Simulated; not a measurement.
# Phonons of Au-Re-Au stack of (100) layers, part 2 of 2

The plan: relax Au-Re-Au stack of (100) layers, check its phonons, and, if the lattice is stable, compute its Eliashberg function and ρ(T).

DFT PBE, scalar-relativistic, plane waves, PAW.

So far, highest frequency, solved or plainly interpolated (cm⁻¹): step 5 (phonons: q 2×2×1, k 6×6×1) 178. Also lowest on path (cm⁻¹): step 5 -103.

**6. Phonons: q 3×3×1, k 9×9×1 (continued)**

Solved on the 3×3×1 mesh alone; all other wavevectors are interpolated. The phonon branches at the labelled points (cm⁻¹):

| point | branch 1 | branch 2 | branch 3 | branch 4 | branch 5 | branch 6 | branch 7 | branch 8 | branch 9 |
| --- | --- | --- | --- | --- | --- | --- | --- | --- | --- |
| Γ | 0 | 0 | 0 | 58 | 58 | 84 | 99 | 99 | 148 |
| halfway | 25 | 41 | 54 | 55 | 98 | 108 | 122 | 128 | 150 |
| X | -36 | 50 | 57 | 78 | 97 | 104 | 138 | 171 | 180 |
| halfway | -13 | 74 | 79 | 99 | 117 | 120 | 138 | 168 | 170 |
| M | 56 | 56 | 71 | 77 | 128 | 161 | 161 | 165 | 165 |
| halfway | 45 | 48 | 67 | 106 | 112 | 120 | 126 | 144 | 145 |
| Γ | 0 | 0 | 0 | 58 | 58 | 84 | 99 | 99 | 148 |

Lowest modes at the softest wavevector of the mesh. The modes at q = (-0.333, 0.000, 0.000) (shares of kinetic energy by element, %) (negative means imaginary):

| mode | frequency (cm⁻¹) | Au % | Re % |
| --- | --- | --- | --- |
| 1 | -19.8 | 61 | 39 |
| 2 | 49.8 | 89 | 11 |
| 3 | 51.8 | 100 | 0 |
| 4 | 67.5 | 81 | 19 |
| 5 | 97.5 | 11 | 89 |
| 6 | 109.3 | 44 | 56 |

Displacements in mode 1 (-19.8 cm⁻¹), the largest set to 1, in the home cell (x, y, z of the real part, then of the imaginary part):
```
Au1  0.01  0.00  0.84  0.04  0.00 -0.18
Re2  0.95  0.00  0.00  0.31  0.00  0.00
Au3  0.01  0.00 -0.84  0.04  0.00  0.18
```

Displacements in mode 6 (109.3 cm⁻¹), the largest set to 1, in the home cell (x, y, z of the real part, then of the imaginary part):
```
Au1  0.42  0.00 -0.18 -0.21  0.00 -0.35
Re2  0.00  0.00  1.00  0.00  0.00  0.05
Au3 -0.42  0.00 -0.18  0.21  0.00 -0.35
```

The modes has structure finer than the step of the table below, so its rows give means over 10 cm⁻¹, whole bins alone (the curve runs from -45.9 to 194 cm⁻¹). Peaks (cm⁻¹: height): Au 72.0: 0.109, 84.1: 0.0448, 99.3: 0.0599, 109.8: 0.0518, 165.8: 0.0698; Re -32.3: 0.00652, 55.4: 0.0239, 96.2: 0.0527, 109.8: 0.0421, 134.0: 0.0316, 144.6: 0.0306.

Phonopy on the run's constants, 21x21x1 mesh, Gaussian sigma 2.0 cm⁻¹. Modes against wavenumber; means over each step; values in 1/cm⁻¹/cell:

| wavenumber (cm⁻¹) | Au | Re |
| --- | --- | --- |
| -40 | 0.00188 | 0.00115 |
| -30 | 0.00926 | 0.00609 |
| -20 | 0.00608 | 0.00445 |
| -10 | 0.00302 | 0.00247 |
| 0 | 5.2e-4 | 2.6e-4 |
| 10 | 0.00423 | 0.00285 |
| 20 | 0.00955 | 0.00661 |
| 30 | 0.0143 | 0.0107 |
| 40 | 0.0211 | 0.0156 |
| 50 | 0.0295 | 0.0163 |
| 60 | 0.0461 | 0.0195 |
| 70 | 0.0744 | 0.0139 |
| 80 | 0.0341 | 0.00815 |
| 90 | 0.0300 | 0.0194 |
| 100 | 0.0469 | 0.0350 |
| 110 | 0.0400 | 0.0358 |
| 120 | 0.0221 | 0.0267 |
| 130 | 0.0274 | 0.0248 |
| 140 | 0.0336 | 0.0217 |
| 150 | 0.0384 | 0.0160 |
| 160 | 0.0573 | 0.00720 |
| 170 | 0.0436 | 0.00436 |
| 180 | 0.00736 | 0.00130 |

No LO-TO term; unit eigenvectors of the mass-weighted matrix. Modes at Γ, with each element's share of the kinetic energy:

| mode | frequency (cm⁻¹) | symmetry | Au % | Re % |
| --- | --- | --- | --- | --- |
| 1 | 0.0 | unnamed | 68 | 32 |
| 2 | 0.0 | unnamed | 68 | 32 |
| 3 | 0.0 | unnamed | 68 | 32 |
| 4 | 58.4 | Eg | 100 | 0 |
| 5 | 58.4 | Eg | 100 | 0 |
| 6 | 84.4 | A1g | 100 | 0 |
| 7 | 99.4 | Eu | 32 | 68 |
| 8 | 99.4 | Eu | 32 | 68 |
| 9 | 147.5 | A2u | 32 | 68 |

Displacements in mode 5 (58.4 cm⁻¹), the largest set to 1:
```
Au1 -1.00  0.00  0.00
Re2  0.00  0.00  0.00
Au3  1.00  0.00  0.00
```

Displacements in mode 9 (147.5 cm⁻¹), the largest set to 1:
```
Au1  0.00  0.00 -0.47
Re2  0.00  0.00  1.00
Au3  0.00  0.00 -0.47
```

Among the solved wavevectors the lowest mode, translations apart, is -19.8 cm⁻¹, imaginary.

**7. Phonons: Fermi–Dirac smearing of 0.3 eV**

The phonons are repeated on the same meshes with a wide Fermi–Dirac smearing, to see whether the soft mode comes from sharp features of the Fermi surface.

Contents of input.yaml:

```yaml
crystal:
  lattice:
    - [2.7283325482, 0.0, 0.0]
    - [0.0, 2.7283325482, 0.0]
    - [0.0, 0.0, 31.577680479]
  atoms:
    - { symbol: Au, position: [0.0, 0.0, 0.169081167] }
    - { symbol: Re, position: [0.5, 0.5, 0.2357494245] }
    - { symbol: Au, position: [0.0, 0.0, 0.302417682] }
  periodic: [true, true, false]
kpoints:
  mp_grid: { grid: [9, 9, 1] }
hamiltonian:
  xc: pbe
scf:
  occupations: { method: fermi_dirac, width: 0.3 }
output:
  eigenvalues: true
phonons:
  method: dfpt
  qmesh: [3, 3, 1]
  temperatures: { t_max: 1000, t_step: 50 }
  qpath:
    path: [[0.0, 0.0, 0.0], [0.0, 0.5, 0.0], [0.5, 0.5, 0.0], [0.0, 0.0, 0.0]]
    npoints: 10
```

Launch:

```console
$ dft run input.yaml --threads 4 --pin off --max-ram 16384MiB --backend cpu --events-out ev --progress --plain --runs-dir out
```

It took 3.9 min on 4 threads of Arm Neoverse V1, shared host; peak memory 1.8 GiB.

This step gave:

```yaml
share_of_imaginary_modes_in_the_plain_interpolation_between_solved_wavevectors: 0.0343
highest_frequency_solved_or_plainly_interpolated: 177.4 cm⁻¹
```

Solved on the 3×3×1 mesh alone; all other wavevectors are interpolated. The phonon branches at the labelled points (cm⁻¹):

| point | branch 1 | branch 2 | branch 3 | branch 4 | branch 5 | branch 6 | branch 7 | branch 8 | branch 9 |
| --- | --- | --- | --- | --- | --- | --- | --- | --- | --- |
| Γ | 0 | 0 | 0 | 57 | 57 | 88 | 95 | 95 | 150 |
| halfway | 24 | 31 | 52 | 53 | 80 | 108 | 120 | 127 | 149 |
| X | -41 | 48 | 52 | 56 | 80 | 98 | 135 | 170 | 177 |
| halfway | 15 | 54 | 75 | 99 | 109 | 120 | 134 | 168 | 169 |
| M | 52 | 52 | 73 | 80 | 117 | 162 | 162 | 166 | 166 |
| halfway | 28 | 45 | 65 | 105 | 108 | 120 | 124 | 138 | 143 |
| Γ | 0 | 0 | 0 | 57 | 57 | 88 | 95 | 95 | 150 |

Lowest modes at the softest wavevector of the mesh. Modes at q = (0.000, 0.333, 0.000), with each element's share of the kinetic energy (negative means imaginary):

| mode | frequency (cm⁻¹) | Au % | Re % |
| --- | --- | --- | --- |
| 1 | -24.6 | 59 | 41 |
| 2 | 39.1 | 66 | 34 |
| 3 | 50.3 | 100 | 0 |
| 4 | 65.3 | 74 | 26 |
| 5 | 71.5 | 34 | 66 |
| 6 | 108.3 | 48 | 52 |

Displacements in mode 1 (-24.6 cm⁻¹), the largest set to 1, in the home cell (x, y, z of the real part, then of the imaginary part):
```
Au1  0.00  0.01  0.80  0.00 -0.04  0.18
Re2  0.00  0.95  0.00  0.00 -0.30  0.00
Au3  0.00  0.01 -0.80  0.00 -0.04 -0.18
```

Displacements in mode 3 (50.3 cm⁻¹), the largest set to 1, in the home cell:
```
Au1  1.00  0.00  0.00
Re2  0.00  0.00  0.00
Au3 -1.00  0.00  0.00
```

Among the solved wavevectors the lowest mode, translations apart, is -24.6 cm⁻¹, imaginary.

**8. Outcome**

```json
{"phonon run of the rows without a label of their own": "PBE, q 3×3×1, k 9×9×1", "softest mode on the q mesh": "-19.8 cm⁻¹ at q = (-0.333, 0, 0)", "highest frequency, solved or plainly interpolated": "180 cm⁻¹"}
```

In words: The lattice is dynamically unstable at this level: a mode at q = (-0.333, 0, 0) is imaginary, 19.8i cm⁻¹, so no harmonic coupling constant or resistivity is defined for this structure. These meshes are coarse, and single modes of a metal can move by tens of cm⁻¹ with the k mesh. The coarser mesh found an imaginary mode at another wavevector, which this mesh lacks. Spin–orbit coupling, left out here, matters for Au and Re. The structure was built by hand as an ordered model, and its stability against other phases was not tested.

[Logs are printed without paths, hosts, clocks, repeated set-up lines and the standing remarks that a program may print on its own settings, such as how far it seeks lower states.]

[Hosts, paths, dates, database ids (printed as entryN), source tags and the programs' standing remarks are cut or masked in the printed files.]
